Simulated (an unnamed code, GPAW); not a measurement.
**A 13-layer slab of Hf(0001): converging a work function**

Aim: the settings at which the work function of a 13-layer slab of Hf(0001) stops moving.

Method: unnamed-code plane waves; slab in vacuum with a dipole correction, relaxation, in the first sound run; inputs show where later runs differ, in GPAW 26.7.0 and the unnamed code.

## Step 1: The structure

The cell holds 13 atoms: 13 Hf. Cell: a = 3.200 Å, b = 3.200 Å, c = 48.374 Å, α = 90.0°, β = 90.0°, γ = 60.0°. Vacuum lies along c.

Structure file:

```cif
data_structure
_symmetry_space_group_name_H-M 'P 1'
_symmetry_Int_Tables_number 1
_cell_length_a 3.2000
_cell_length_b 3.2000
_cell_length_c 48.3744
_cell_angle_alpha 90.000
_cell_angle_beta 90.000
_cell_angle_gamma 60.000
_cell_volume 428.99
loop_
_atom_site_label
_atom_site_type_symbol
_atom_site_fract_x
_atom_site_fract_y
_atom_site_fract_z
_atom_site_occupancy
Hf1 Hf 0.00000 0.00000 0.18605 1
Hf2 Hf 0.66667 0.66667 0.23837 1
Hf3 Hf 0.00000 0.00000 0.29070 1
Hf4 Hf 0.66667 0.66667 0.34302 1
Hf5 Hf 0.00000 0.00000 0.39535 1
Hf6 Hf 0.66667 0.66667 0.44767 1
Hf7 Hf 0.00000 0.00000 0.50000 1
Hf8 Hf 0.66667 0.66667 0.55233 1
Hf9 Hf 0.00000 0.00000 0.60465 1
Hf10 Hf 0.66667 0.66667 0.65698 1
Hf11 Hf 0.00000 0.00000 0.70930 1
Hf12 Hf 0.66667 0.66667 0.76163 1
Hf13 Hf 0.00000 0.00000 0.81395 1
```

## Step 2: Relaxation

Forces are removed first; all later runs use this geometry. The lowest 6 atoms are held at bulk positions and keep their forces.

Input file input.yaml:

```yaml
crystal:
  lattice:
    - [3.2, 0.0, 0.0]
    - [1.6, 2.7712812921, 0.0]
    - [0.0, 0.0, 48.3744]
  atoms:
    - { symbol: Hf, position: [0.0, 0.0, 0.1860488192] }
    - { symbol: Hf, position: [0.6666666667, 0.6666666667, 0.238374016] }
    - { symbol: Hf, position: [0.0, 0.0, 0.2906992128] }
    - { symbol: Hf, position: [0.6666666667, 0.6666666667, 0.3430244096] }
    - { symbol: Hf, position: [0.0, 0.0, 0.3953496064] }
    - { symbol: Hf, position: [0.6666666667, 0.6666666667, 0.4476748032] }
    - { symbol: Hf, position: [0.0, 0.0, 0.5] }
    - { symbol: Hf, position: [0.6666666667, 0.6666666667, 0.5523251968] }
    - { symbol: Hf, position: [0.0, 0.0, 0.6046503936] }
    - { symbol: Hf, position: [0.6666666667, 0.6666666667, 0.6569755904] }
    - { symbol: Hf, position: [0.0, 0.0, 0.7093007872] }
    - { symbol: Hf, position: [0.6666666667, 0.6666666667, 0.761625984] }
    - { symbol: Hf, position: [0.0, 0.0, 0.8139511808] }
kpoints:
  mp_grid: { grid: [11, 11, 1] }
hamiltonian:
  xc: pbe
scf:
  occupations: { method: fermi_dirac, width: 0.1 }
efield:
  axis: 3
  dipole_correction: true
  ramp_width: 0.05
relax:
  f_tol: 0.02
  max_steps: 60
  constraints: [{ sites: [0, 1, 2, 3, 4, 5] }]
output:
  write_potential: true
  write_density: true
  volumetric_format: npy
```

The run is started by

```bash
> dft run input.yaml --threads 4 --pin off --max-ram 8192MiB --backend cpu --events-out ev --progress --plain --runs-dir out
```

Numbers of over 12 decimals in the logs are rounded to 6 here.

Log:

```text
Engine: dft, aarch64-unknown-linux-gnu
Pseudopotentials: kind: paw
Pseudopotential: Hf, paw, valence charge 26, recommended cutoff 420 eV (normal), Hf.paw
Functional definition: PBE
  parameter kappa = 0.804
  parameter beta = 0.066725
  exchange = pbe_x(kappa = kappa, mu = beta*pi^2/3)
  correlation = pbe_c(beta = beta)
Crystal: 13 atoms, lattice volume = 428.989 Å³
Basis set: ecut = 420 eV, 8477 PW (Γ), exchange–correlation on 48×48×648 points (8 copies of the dense FFT grid, shifted against one another)
Bands: 203, of which v1, the nominal top of the filled ones, is band 169 counted from 1 (168 counted from 0)
Symmetry: 6 space group operations
k-points: 16 of 121 (time reversal used)
Non-local potential: Hf, projectors of the file, l = 0: 3, l = 1: 2, l = 2: 2, l = 3: 3
PAW form: soft (Blöchl's): semilocal exchange-correlation on the pseudo side does not see the compensation charge
PAW one-centre angular grid: Hf, 590 points (default); XC on 64 Gauss nodes
Initial density: superposition of atomic densities (neutral atoms: chi_scale 0, normalization atom), corrected by the library's trained network
Initial wavefunctions: pseudopotential atomic-orbital guess
Functional: x = pbe(κ = 0.804, μ = 0.219515), c = pbe(β = 0.066725)
SCF iter   1: F=—  HF=-204376.257414 eV  |F-HF|=—  |Δ(HF+E_count)|=         —  Δρ=1.07e-2  dr2=7.86e1  ethr=1.77e-3  p=0.000 e·Å  D=6.08e-13 V/Å  ΔV_dip=-0.00 eV  dr2_dipole=1.60e-5  V_vac-E_F(+/−)=4.72/4.72 eV  ⟨swp⟩=5.4  Hψ=10036  notcnv=0  defer=65
efield: sawtooth ramp at fractional position 0.9750 (placed from the atoms, in the widest stretch of the axis that holds none; the zero of the levels goes with the place), width 0.0500; the density the first Hamiltonian is built on has a dipole p = 0.000 e·Å; the dipole correction subtracts the counter field D = 6.08e-13 V/Å, which shifts the + side's vacuum level by -0.00 eV against the − side's; the planar-averaged density in the ramp window peaks in size at 4.6e-5 e/Å³
preconditioner: auto → LDOS  [metal: Δε(μ)=0.012 eV  Ē_g=17.127 eV  σ=0.100 eV  W_gap=0.03  n_scr=166 (ndim 8)  ℏωp=31.7 eV  f_vac=0.305  D(μ)=15.25/eV (n_scr^D=140)  β→1.0]
SCF iter   2: F=—  HF=-204375.903575 eV  |F-HF|=—  |Δ(HF+E_count)|=   3.54e-1  Δρ=2.58e-3  dr2=9.18e-1  ethr=1.77e-3  p=0.000 e·Å  D=3.58e-6 V/Å  ΔV_dip=-0.00 eV  dr2_dipole=5.07e-5  V_vac-E_F(+/−)=4.27/4.27 eV  ⟨swp⟩=2.0  Hψ=4003  notcnv=0  defer=84
SCF iter   3: F=—  HF=-204375.893695 eV  |F-HF|=—  |Δ(HF+E_count)|=   9.88e-3  Δρ=1.30e-3  dr2=5.13e-2  ethr=2.72e-4  p=0.000 e·Å  D=2.43e-6 V/Å  ΔV_dip=-0.00 eV  dr2_dipole=5.24e-7  V_vac-E_F(+/−)=4.38/4.38 eV  ⟨swp⟩=2.0  Hψ=3771  notcnv=0  defer=86
SCF iter   4: F=—  HF=-204375.889456 eV  |F-HF|=—  |Δ(HF+E_count)|=   4.24e-3  Δρ=2.90e-4  dr2=5.00e-4  ethr=1.52e-5  p=0.000 e·Å  D=1.42e-6 V/Å  ΔV_dip=-0.00 eV  dr2_dipole=1.77e-7  V_vac-E_F(+/−)=4.36/4.36 eV  ⟨swp⟩=2.0  Hψ=6036  notcnv=0  defer=86
SCF iter   5: F=—  HF=-204375.889469 eV  |F-HF|=—  |Δ(HF+E_count)|=   1.31e-5  Δρ=1.25e-4  dr2=1.49e-4  ethr=1.48e-7  p=0.000 e·Å  D=6.47e-7 V/Å  ΔV_dip=-0.00 eV  dr2_dipole=3.55e-9  V_vac-E_F(+/−)=4.36/4.36 eV  ⟨swp⟩=2.6  Hψ=6288  notcnv=0  defer=84
SCF iter   6: F=—  HF=-204375.889485 eV  |F-HF|=—  |Δ(HF+E_count)|=   1.60e-5  Δρ=6.49e-5  dr2=1.82e-5  ethr=4.40e-8  p=0.000 e·Å  D=3.31e-7 V/Å  ΔV_dip=-0.00 eV  dr2_dipole=6.25e-12  V_vac-E_F(+/−)=4.36/4.36 eV  ⟨swp⟩=2.1  Hψ=5928  notcnv=0  defer=84
SCF iter   7: F=-204375.889491 eV  HF=-204375.889490 eV  |F-HF|=1.04e-6  |Δ(HF+E_count)|=   4.17e-6  Δρ=2.19e-5  dr2=3.22e-6  ethr=2.96e-9  p=0.000 e·Å  D=1.95e-7 V/Å  ΔV_dip=-0.00 eV  dr2_dipole=1.40e-10  V_vac-E_F(+/−)=4.36/4.36 eV  ⟨swp⟩=14.9  Hψ=39920  notcnv=0
SCF 1 converged in 7 iterations: F = -204375.889491 eV  dr2 = 3.22e-6
  greatest PAW one-centre occupation: 0.999 electrons in one spin orbital (limit 2), on the Hf atom at site 0 (counted from 0), in its partial waves of l = 0
relax step   1: F+E_penalty+E_count = -204375.88949064 eV  Δ(F+E_penalty+E_count) = +0.000e0 eV  max|allowed force component| = 7.058e-1 eV/Å  Δτ_max = 0.0000 Å  (7 SCF iters, dr2 threshold 1.00e-5 eV, accepted)
Initial density: handed on by an earlier stage of this run
Initial wavefunctions: those handed on with the density
iter 1 solved again at ethr=1.14e-3 eV; its pass at ethr=3.10e-3 eV (dr2=3.84e0 eV) is discarded
SCF iter   1: F=—  HF=-204376.003722 eV  |F-HF|=—  |Δ(HF+E_count)|=         —  Δρ=5.96e-3  dr2=4.11e0  ethr=1.14e-3  p=0.000 e·Å  D=1.92e-7 V/Å  ΔV_dip=-0.00 eV  dr2_dipole=2.30e0  V_vac-E_F(+/−)=4.37/4.37 eV  ⟨swp⟩=1.0  Hψ=9701  notcnv=0  defer=54
efield: sawtooth ramp at fractional position 0.9750 (handed on by an earlier solve), width 0.0500; the density the first Hamiltonian is built on has a dipole p = 0.000 e·Å; the dipole correction subtracts the counter field D = 1.92e-7 V/Å, which shifts the + side's vacuum level by -0.00 eV against the − side's; the planar-averaged density in the ramp window peaks in size at 2.8e-7 e/Å³
preconditioner: auto → LDOS  [metal: Δε(μ)=0.008 eV  Ē_g=17.125 eV  σ=0.100 eV  W_gap=0.02  n_scr=166 (ndim 8)  ℏωp=31.7 eV  f_vac=0.308  D(μ)=12.35/eV (n_scr^D=64)  β→1.0]
SCF iter   2: F=—  HF=-204375.910434 eV  |F-HF|=—  |Δ(HF+E_count)|=   9.33e-2  Δρ=3.98e-3  dr2=3.81e-1  ethr=1.14e-3  p=0.010 e·Å  D=4.25e-3 V/Å  ΔV_dip=-0.21 eV  dr2_dipole=6.91e-2  V_vac-E_F(+/−)=4.15/4.36 eV  ⟨swp⟩=3.1  Hψ=4321  notcnv=0  defer=54
SCF iter   3: F=—  HF=-204375.884894 eV  |F-HF|=—  |Δ(HF+E_count)|=   2.55e-2  Δρ=1.86e-3  dr2=3.63e-2  ethr=1.13e-4  p=0.005 e·Å  D=2.00e-3 V/Å  ΔV_dip=-0.10 eV  dr2_dipole=6.75e-4  V_vac-E_F(+/−)=4.26/4.36 eV  ⟨swp⟩=2.1  Hψ=6362  notcnv=0  defer=66
SCF iter   4: F=—  HF=-204375.877528 eV  |F-HF|=—  |Δ(HF+E_count)|=   7.37e-3  Δρ=4.11e-4  dr2=1.37e-3  ethr=1.07e-5  p=0.006 e·Å  D=2.52e-3 V/Å  ΔV_dip=-0.12 eV  dr2_dipole=1.02e-3  V_vac-E_F(+/−)=4.24/4.36 eV  ⟨swp⟩=2.7  Hψ=6146  notcnv=0  defer=68
SCF iter   5: F=—  HF=-204375.877887 eV  |F-HF|=—  |Δ(HF+E_count)|=   3.59e-4  Δρ=2.00e-4  dr2=4.80e-4  ethr=4.05e-7  p=0.006 e·Å  D=2.57e-3 V/Å  ΔV_dip=-0.12 eV  dr2_dipole=1.21e-4  V_vac-E_F(+/−)=4.24/4.36 eV  ⟨swp⟩=2.9  Hψ=6442  notcnv=0  defer=85
SCF iter   6: F=—  HF=-204375.877860 eV  |F-HF|=—  |Δ(HF+E_count)|=   2.72e-5  Δρ=5.60e-5  dr2=1.91e-4  ethr=1.42e-7  p=0.006 e·Å  D=2.55e-3 V/Å  ΔV_dip=-0.12 eV  dr2_dipole=2.03e-4  V_vac-E_F(+/−)=4.24/4.36 eV  ⟨swp⟩=2.5  Hψ=6037  notcnv=0  defer=85
[...]
SCF iter  11: F=-204375.908735 eV  HF=-204375.908735 eV  |F-HF|=3.13e-8  |Δ(HF+E_count)|=   5.70e-9  Δρ=1.01e-6  dr2=3.12e-8  ethr=2.96e-11  p=-0.000 e·Å  D=-3.00e-5 V/Å  ΔV_dip=0.00 eV  dr2_dipole=1.03e-8  V_vac-E_F(+/−)=4.36/4.36 eV  ⟨swp⟩=12.2  Hψ=30007  notcnv=0
SCF 3 converged in 11 iterations: F = -204375.908735 eV  dr2 = 3.12e-8
  greatest PAW one-centre occupation: 0.999 electrons in one spin orbital (limit 2), on the Hf atom at site 12 (counted from 0), in its partial waves of l = 0
relax step   3: F+E_penalty+E_count = -204375.90873459 eV  Δ(F+E_penalty+E_count) = -1.924e-2 eV  max|allowed force component| = 5.259e-1 eV/Å  Δτ_max = 0.0805 Å  (11 SCF iters, accepted)
[...]
relax step   4: F+E_penalty+E_count = -204375.94338378 eV  Δ(F+E_penalty+E_count) = -3.465e-2 eV  max|allowed force component| = 4.459e-2 eV/Å  Δτ_max = 0.0940 Å  (7 SCF iters, dr2 threshold 1.73e-5 eV, accepted)
SCF iter   1: F=—  HF=-204375.943745 eV  |F-HF|=—  |Δ(HF+E_count)|=         —  Δρ=2.98e-4  dr2=8.46e-3  ethr=1.27e-5  p=0.002 e·Å  D=7.43e-4 V/Å  ΔV_dip=-0.04 eV  dr2_dipole=1.38e-3  V_vac-E_F(+/−)=4.32/4.36 eV  ⟨swp⟩=2.1  Hψ=4174  notcnv=0  defer=86
efield: sawtooth ramp at fractional position 0.9750 (handed on by an earlier solve), width 0.0500; the density the first Hamiltonian is built on has a dipole p = 0.002 e·Å; the dipole correction subtracts the counter field D = 7.43e-4 V/Å, which shifts the + side's vacuum level by -0.04 eV against the − side's; the planar-averaged density in the ramp window peaks in size at 3.3e-7 e/Å³
preconditioner: auto → LDOS  [metal: Δε(μ)=0.005 eV  Ē_g=17.113 eV  σ=0.100 eV  W_gap=0.01  n_scr=166 (ndim 8)  ℏωp=31.7 eV  f_vac=0.306  D(μ)=12.89/eV (n_scr^D=88)  β→1.0]
SCF iter   2: F=—  HF=-204375.943570 eV  |F-HF|=—  |Δ(HF+E_count)|=   1.75e-4  Δρ=1.31e-4  dr2=5.80e-4  ethr=2.50e-6  p=0.002 e·Å  D=7.40e-4 V/Å  ΔV_dip=-0.04 eV  dr2_dipole=1.50e-4  V_vac-E_F(+/−)=4.32/4.36 eV  ⟨swp⟩=1.2  Hψ=3747  notcnv=0  defer=86
SCF iter   3: F=—  HF=-204375.943551 eV  |F-HF|=—  |Δ(HF+E_count)|=   1.96e-5  Δρ=5.64e-5  dr2=4.01e-5  ethr=1.72e-7  p=0.002 e·Å  D=6.85e-4 V/Å  ΔV_dip=-0.03 eV  dr2_dipole=6.01e-7  V_vac-E_F(+/−)=4.33/4.36 eV  ⟨swp⟩=2.1  Hψ=5630  notcnv=0  defer=86
SCF iter   4: F=—  HF=-204375.943549 eV  |F-HF|=—  |Δ(HF+E_count)|=   2.22e-6  Δρ=1.17e-5  dr2=2.04e-6  ethr=1.19e-8  p=0.002 e·Å  D=6.56e-4 V/Å  ΔV_dip=-0.03 eV  dr2_dipole=4.33e-7  V_vac-E_F(+/−)=4.33/4.36 eV  ⟨swp⟩=2.5  Hψ=5674  notcnv=0  defer=86
SCF iter   5: F=—  HF=-204375.943549 eV  |F-HF|=—  |Δ(HF+E_count)|=   1.99e-7  Δρ=4.66e-6  dr2=9.24e-7  ethr=6.02e-10  p=0.001 e·Å  D=6.28e-4 V/Å  ΔV_dip=-0.03 eV  dr2_dipole=5.15e-7  V_vac-E_F(+/−)=4.33/4.36 eV  ⟨swp⟩=2.4  Hψ=5880  notcnv=0  defer=86
SCF iter   6: F=-204375.943549 eV  HF=-204375.943549 eV  |F-HF|=1.74e-8  |Δ(HF+E_count)|=   6.72e-9  Δρ=2.00e-6  dr2=8.77e-8  ethr=2.96e-11  p=0.001 e·Å  D=6.14e-4 V/Å  ΔV_dip=-0.03 eV  dr2_dipole=1.86e-10  V_vac-E_F(+/−)=4.33/4.36 eV  ⟨swp⟩=11.2  Hψ=32603  notcnv=0
SCF 5 converged in 6 iterations: F = -204375.943549 eV  dr2 = 8.77e-8
relax step   5: F+E_penalty+E_count = -204375.94354874 eV  Δ(F+E_penalty+E_count) = -1.650e-4 eV  max|allowed force component| = 3.896e-3 eV/Å  Δτ_max = 0.0082 Å  (6 SCF iters, accepted)
NSCF: frozen V_eff on 16 k-points
the band table was solved once a step of the walk had ended and its energy, with any forces and stress, was formed, with the checks that follow a solve (12515 applications of the Hamiltonian). They found nothing against the state; the energy, forces and stress were not computed again (output.eigenvalues in the input reference)
WARN: The output density's exchange-correlation potential varies sharply where the density is thin. Do not read a vacuum level from v_tot or v_xc, or from such a field of the output density. On a cell that repeats whose density bears no net charge and no dipole along the vacuum's axis use v_es (v_loc + v_h of the components); under efield.dipole_correction with no amplitude use v_es + v_field, which holds any externa [...]
SCF converged after 6 iterations
Free energy (F): -204375.943549 eV
Harris-Foulkes:  -204375.943549 eV  (|F-HF|=1.74e-8)
Internal energy: -204375.506751 eV  (E = F + TS)
E sigma→0 (E₀):  -204375.725150 eV
Entropy (-TS):   -0.436798 eV (-33.600 meV/atom)
Fermi energy:    12.150599 eV
Dipole field:    D = 0.000627 V/Å  (p = 0.001486 e·Å, saw-weighted, corrected)
Work function:   Φ+ = 4.3312 eV   Φ− = 4.3615 eV
Levels:          The Fermi level and band energies are counted from a zero that moves with the ramp; work functions are not
--- Per-component energies (eV) ---
  E_band       = -2150.456126
  E_kinetic    = 5510.266623
  E_local      = -1032349.540809  (includes V_loc(G=0)·N_el)
  E_nonlocal   = -16176.988210
  E_hartree    = 512918.176887
  E_xc         = -3898.923670
  E_vxc        = -3456.975471  (∫ρ·V_xc dr)
  E_paw        = -90060.647532  (= ΣΔE_a)
  E_vpaw       = 18486.254428  (= ΣTr[D̂ρ^β])
  E_aug_tail   = -0.000016  (compensation charges beyond the density's cutoff)
  E_efield     = 0.000000  (sawtooth field / dipole correction)
  E_vefield    = -0.002572  (∫n·V_field dr)
  E_ewald      = 419682.149976
  E_smearing   = -0.436798  (= −TS)
  E_closure    = 0.000000  (closes the sum)
  Σ components = -204375.943549   (vs F -204375.943549, Δ=0.00e0)
--- Forces (eV/Å), atoms counted from 1 ---
  atom   1  Hf     0.00000000     0.00000000     0.55667967
  atom   2  Hf    -0.00000000    -0.00000000    -0.70572005
  atom   3  Hf     0.00000000     0.00000000     0.12628722
  atom   4  Hf    -0.00000000    -0.00000000    -0.00834853
  atom   5  Hf     0.00000000     0.00000000     0.00262380
  atom   6  Hf     0.00000000    -0.00000000     0.02934094
  atom   7  Hf    -0.00000000     0.00000000    -0.00002222
  atom   8  Hf    -0.00000000    -0.00000000    -0.00013329
  atom   9  Hf    -0.00000000     0.00000000    -0.00044641
  atom  10  Hf     0.00000000    -0.00000000     0.00034296
  atom  11  Hf     0.00000000     0.00000000     0.00268099
  atom  12  Hf     0.00000000    -0.00000000    -0.00389641
  atom  13  Hf     0.00000000     0.00000000     0.00058084
  max |Σ_I F_I| component: 3.05e-5 eV/Å
--- Band table (eV; the first three rows and the last of 16) ---
  k-point 0: bands = [... 165 lower, 12.8792, 13.1352, 13.1352, 13.1444, 13.1444, 13.1479, 13.1828, 13.1828, ... 30 higher]
  k-point 1: bands = [... 165 lower, 12.7640, 12.7881, 12.8054, 12.8453, 12.9000, 12.9480, 13.0372, 13.1087, ... 30 higher]
  k-point 2: bands = [... 165 lower, 12.1043, 12.1371, 12.1940, 12.3452, 12.3759, 12.6901, 12.7412, 12.8661, ... 30 higher]
  k-point 15: bands = [... 165 lower, 11.0033, 11.1626, 11.2434, 11.8944, 11.9253, 11.9865, 12.0577, 12.1221, ... 30 higher]
--- Relaxed structure (5 steps of the walk, 4 accepted, 0 SCFs on fresh bases) ---
  F+E_penalty+E_count = -204375.94354874 eV   max|allowed force component| = 3.896e-3 eV/Å
  atoms:
    - { symbol: Hf, position: [0.0, 0.0, 0.1860488192] }
    - { symbol: Hf, position: [0.666667, 0.666667, 0.238374016] }
    - { symbol: Hf, position: [0.0, 0.0, 0.2906992128] }
    - { symbol: Hf, position: [0.666667, 0.666667, 0.3430244096] }
    - { symbol: Hf, position: [0.0, 0.0, 0.3953496064] }
    - { symbol: Hf, position: [0.666667, 0.666667, 0.447675] }
    - { symbol: Hf, position: [0, 0, 0.500174] }
    - { symbol: Hf, position: [0.666667, 0.666667, 0.552655] }
    - { symbol: Hf, position: [2.4649556042856157e-19, 0, 0.605091] }
    - { symbol: Hf, position: [0.666667, 0.666667, 0.657750] }
    - { symbol: Hf, position: [2.3926864197194107e-19, 0, 0.709728] }
    - { symbol: Hf, position: [0.666667, 0.666667, 0.763756] }
    - { symbol: Hf, position: [-5.663713739814425e-19, 0, 0.812939] }
```

The job ended after 6.4 min (4 threads of Arm Neoverse V1, shared host; peak memory 2.4 GiB; 25 min of CPU time).

Step by step:

```
step  energy less that of the first step (eV)  largest force component (eV/Å)
   1                                   0.0000                          0.7058
   2                                   0.0116                          1.0051
   3                                  -0.0192                          0.5259
   4                                  -0.0539                          0.0446
   5                                  -0.0541                          0.0039
```

Relaxation step 2 was tried and not accepted.

Forces are held to the 6 operations that the run works with; a distortion that breaks them can't arise in this run.

The atoms that moved most (Å):

```csv
atom,dx,dy,dz,length
Hf12,0.000,0.000,0.103,0.103
Hf13,0.000,0.000,-0.049,0.049
Hf10,0.000,0.000,0.037,0.037
Hf9,0.000,0.000,0.021,0.021
Hf11,0.000,0.000,0.021,0.021
Hf8,0.000,0.000,0.016,0.016
Hf7,0.000,0.000,0.008,0.008
```

Final coordinates:

```
Hf
1.0
     3.20000    0.00000    0.00000
     1.60000    2.77128    0.00000
     0.00000    0.00000   48.37440
Hf
13
Direct
  0.00000 0.00000 0.18605
  0.66667 0.66667 0.23837
  0.00000 0.00000 0.29070
  0.66667 0.66667 0.34302
  0.00000 0.00000 0.39535
  0.66667 0.66667 0.44767
  0.00000 0.00000 0.50017
  0.66667 0.66667 0.55265
  0.00000 0.00000 0.60509
  0.66667 0.66667 0.65775
  0.00000 0.00000 0.70973
  0.66667 0.66667 0.76376
  0.00000 0.00000 0.81294
```

This step gave:

```
free energy             : -204375.9435 eV
smearing term TS        : 0.4368 eV
symmetry operations     : 6
upper work function     : 4.331 eV
lower work function     : 4.361 eV
dipole along the normal : 0.001486 e·Å
dipole field            : 6.27e-4 V/Å
vacuum level above      : 16.48 eV
vacuum level below      : 16.51 eV
```

The electrostatic potential energy of an electron (with the applied field's), less the Fermi level, planar mean oscillates, so the rows of the table below give means over windows of 2.54 Å about each position, cut where the curve ends. Its maxima inside the range that stand out by 2 % of the span (Å: eV): 10.3: -0.435, 12.8: -0.679, 15.4: -0.741, 17.9: -0.729, 20.5: -0.745, 23.0: -0.701, 25.5: -0.702, 28.1: -0.716, 30.6: -0.640, 33.1: -0.869, 35.7: -0.243, 38.1: -1.49. Its minima: 9.0: -13.8, 11.5: -13.6, 14.0: -13.5, 16.6: -13.6, 19.1: -13.6, 21.6: -13.6, 24.2: -13.6, 26.7: -13.6, 29.3: -13.6, 31.8: -13.6, 34.3: -13.6, 36.9: -13.5, 39.4: -13.7.

Electrostatic potential energy of an electron (with the applied field's), less the Fermi level, planar mean against z; means over each step:

```csv
z (Å),"electrostatic potential energy of an electron (with the applied field's), less the Fermi level, planar mean (eV)"
1.27,4.36
3.81,4.36
6.35,3.82
8.89,-7.30
11.43,-7.27
13.97,-7.33
16.51,-7.37
19.05,-7.36
21.59,-7.36
24.13,-7.35
26.67,-7.36
29.21,-7.35
31.75,-7.36
34.29,-7.32
36.83,-7.29
39.37,-7.44
41.91,3.70
44.45,4.33
46.99,4.33
```

The valence density, planar mean oscillates, so the rows of the table below give means over windows of 2.54 Å about each position, cut where the curve ends. Its maxima inside the range that stand out by 2 % of the span (Å: e/Å³): 9.0: 3.06, 11.5: 3.06, 14.0: 3.07, 16.6: 3.07, 19.1: 3.08, 21.6: 3.08, 24.2: 3.08, 26.7: 3.08, 29.3: 3.08, 31.8: 3.08, 34.3: 3.08, 36.9: 3.02, 39.3: 3.04. Its minima: 10.3: 0.193, 12.8: 0.190, 15.4: 0.190, 17.9: 0.191, 20.5: 0.191, 23.0: 0.190, 25.5: 0.190, 28.1: 0.190, 30.6: 0.188, 33.1: 0.194, 35.7: 0.175, 38.1: 0.227.

Table of valence density, planar mean by z; means over each step:

```
z (Å)  valence density, planar mean (e/Å³)
 3.81                               5.4e-5
 6.35                               0.0129
 8.89                                 1.13
11.43                                 1.16
13.97                                 1.16
16.51                                 1.15
19.05                                 1.15
21.59                                 1.15
24.13                                 1.15
26.67                                 1.15
29.21                                 1.15
31.75                                 1.15
34.29                                 1.15
36.83                                 1.16
39.37                                 1.14
41.91                               0.0147
44.45                               6.3e-5
```

The relaxation lowered the energy of the cell by 0.0541 eV.

(Continued in part 2 of 3.)

[Logs are printed without paths, hosts, clocks, repeated set-up lines and the standing remarks that a program may print on its own settings, such as how far it seeks lower states.]

[Hosts, paths, dates, database ids (printed as entryN), source tags and the programs' standing remarks are cut or masked in the printed files.]
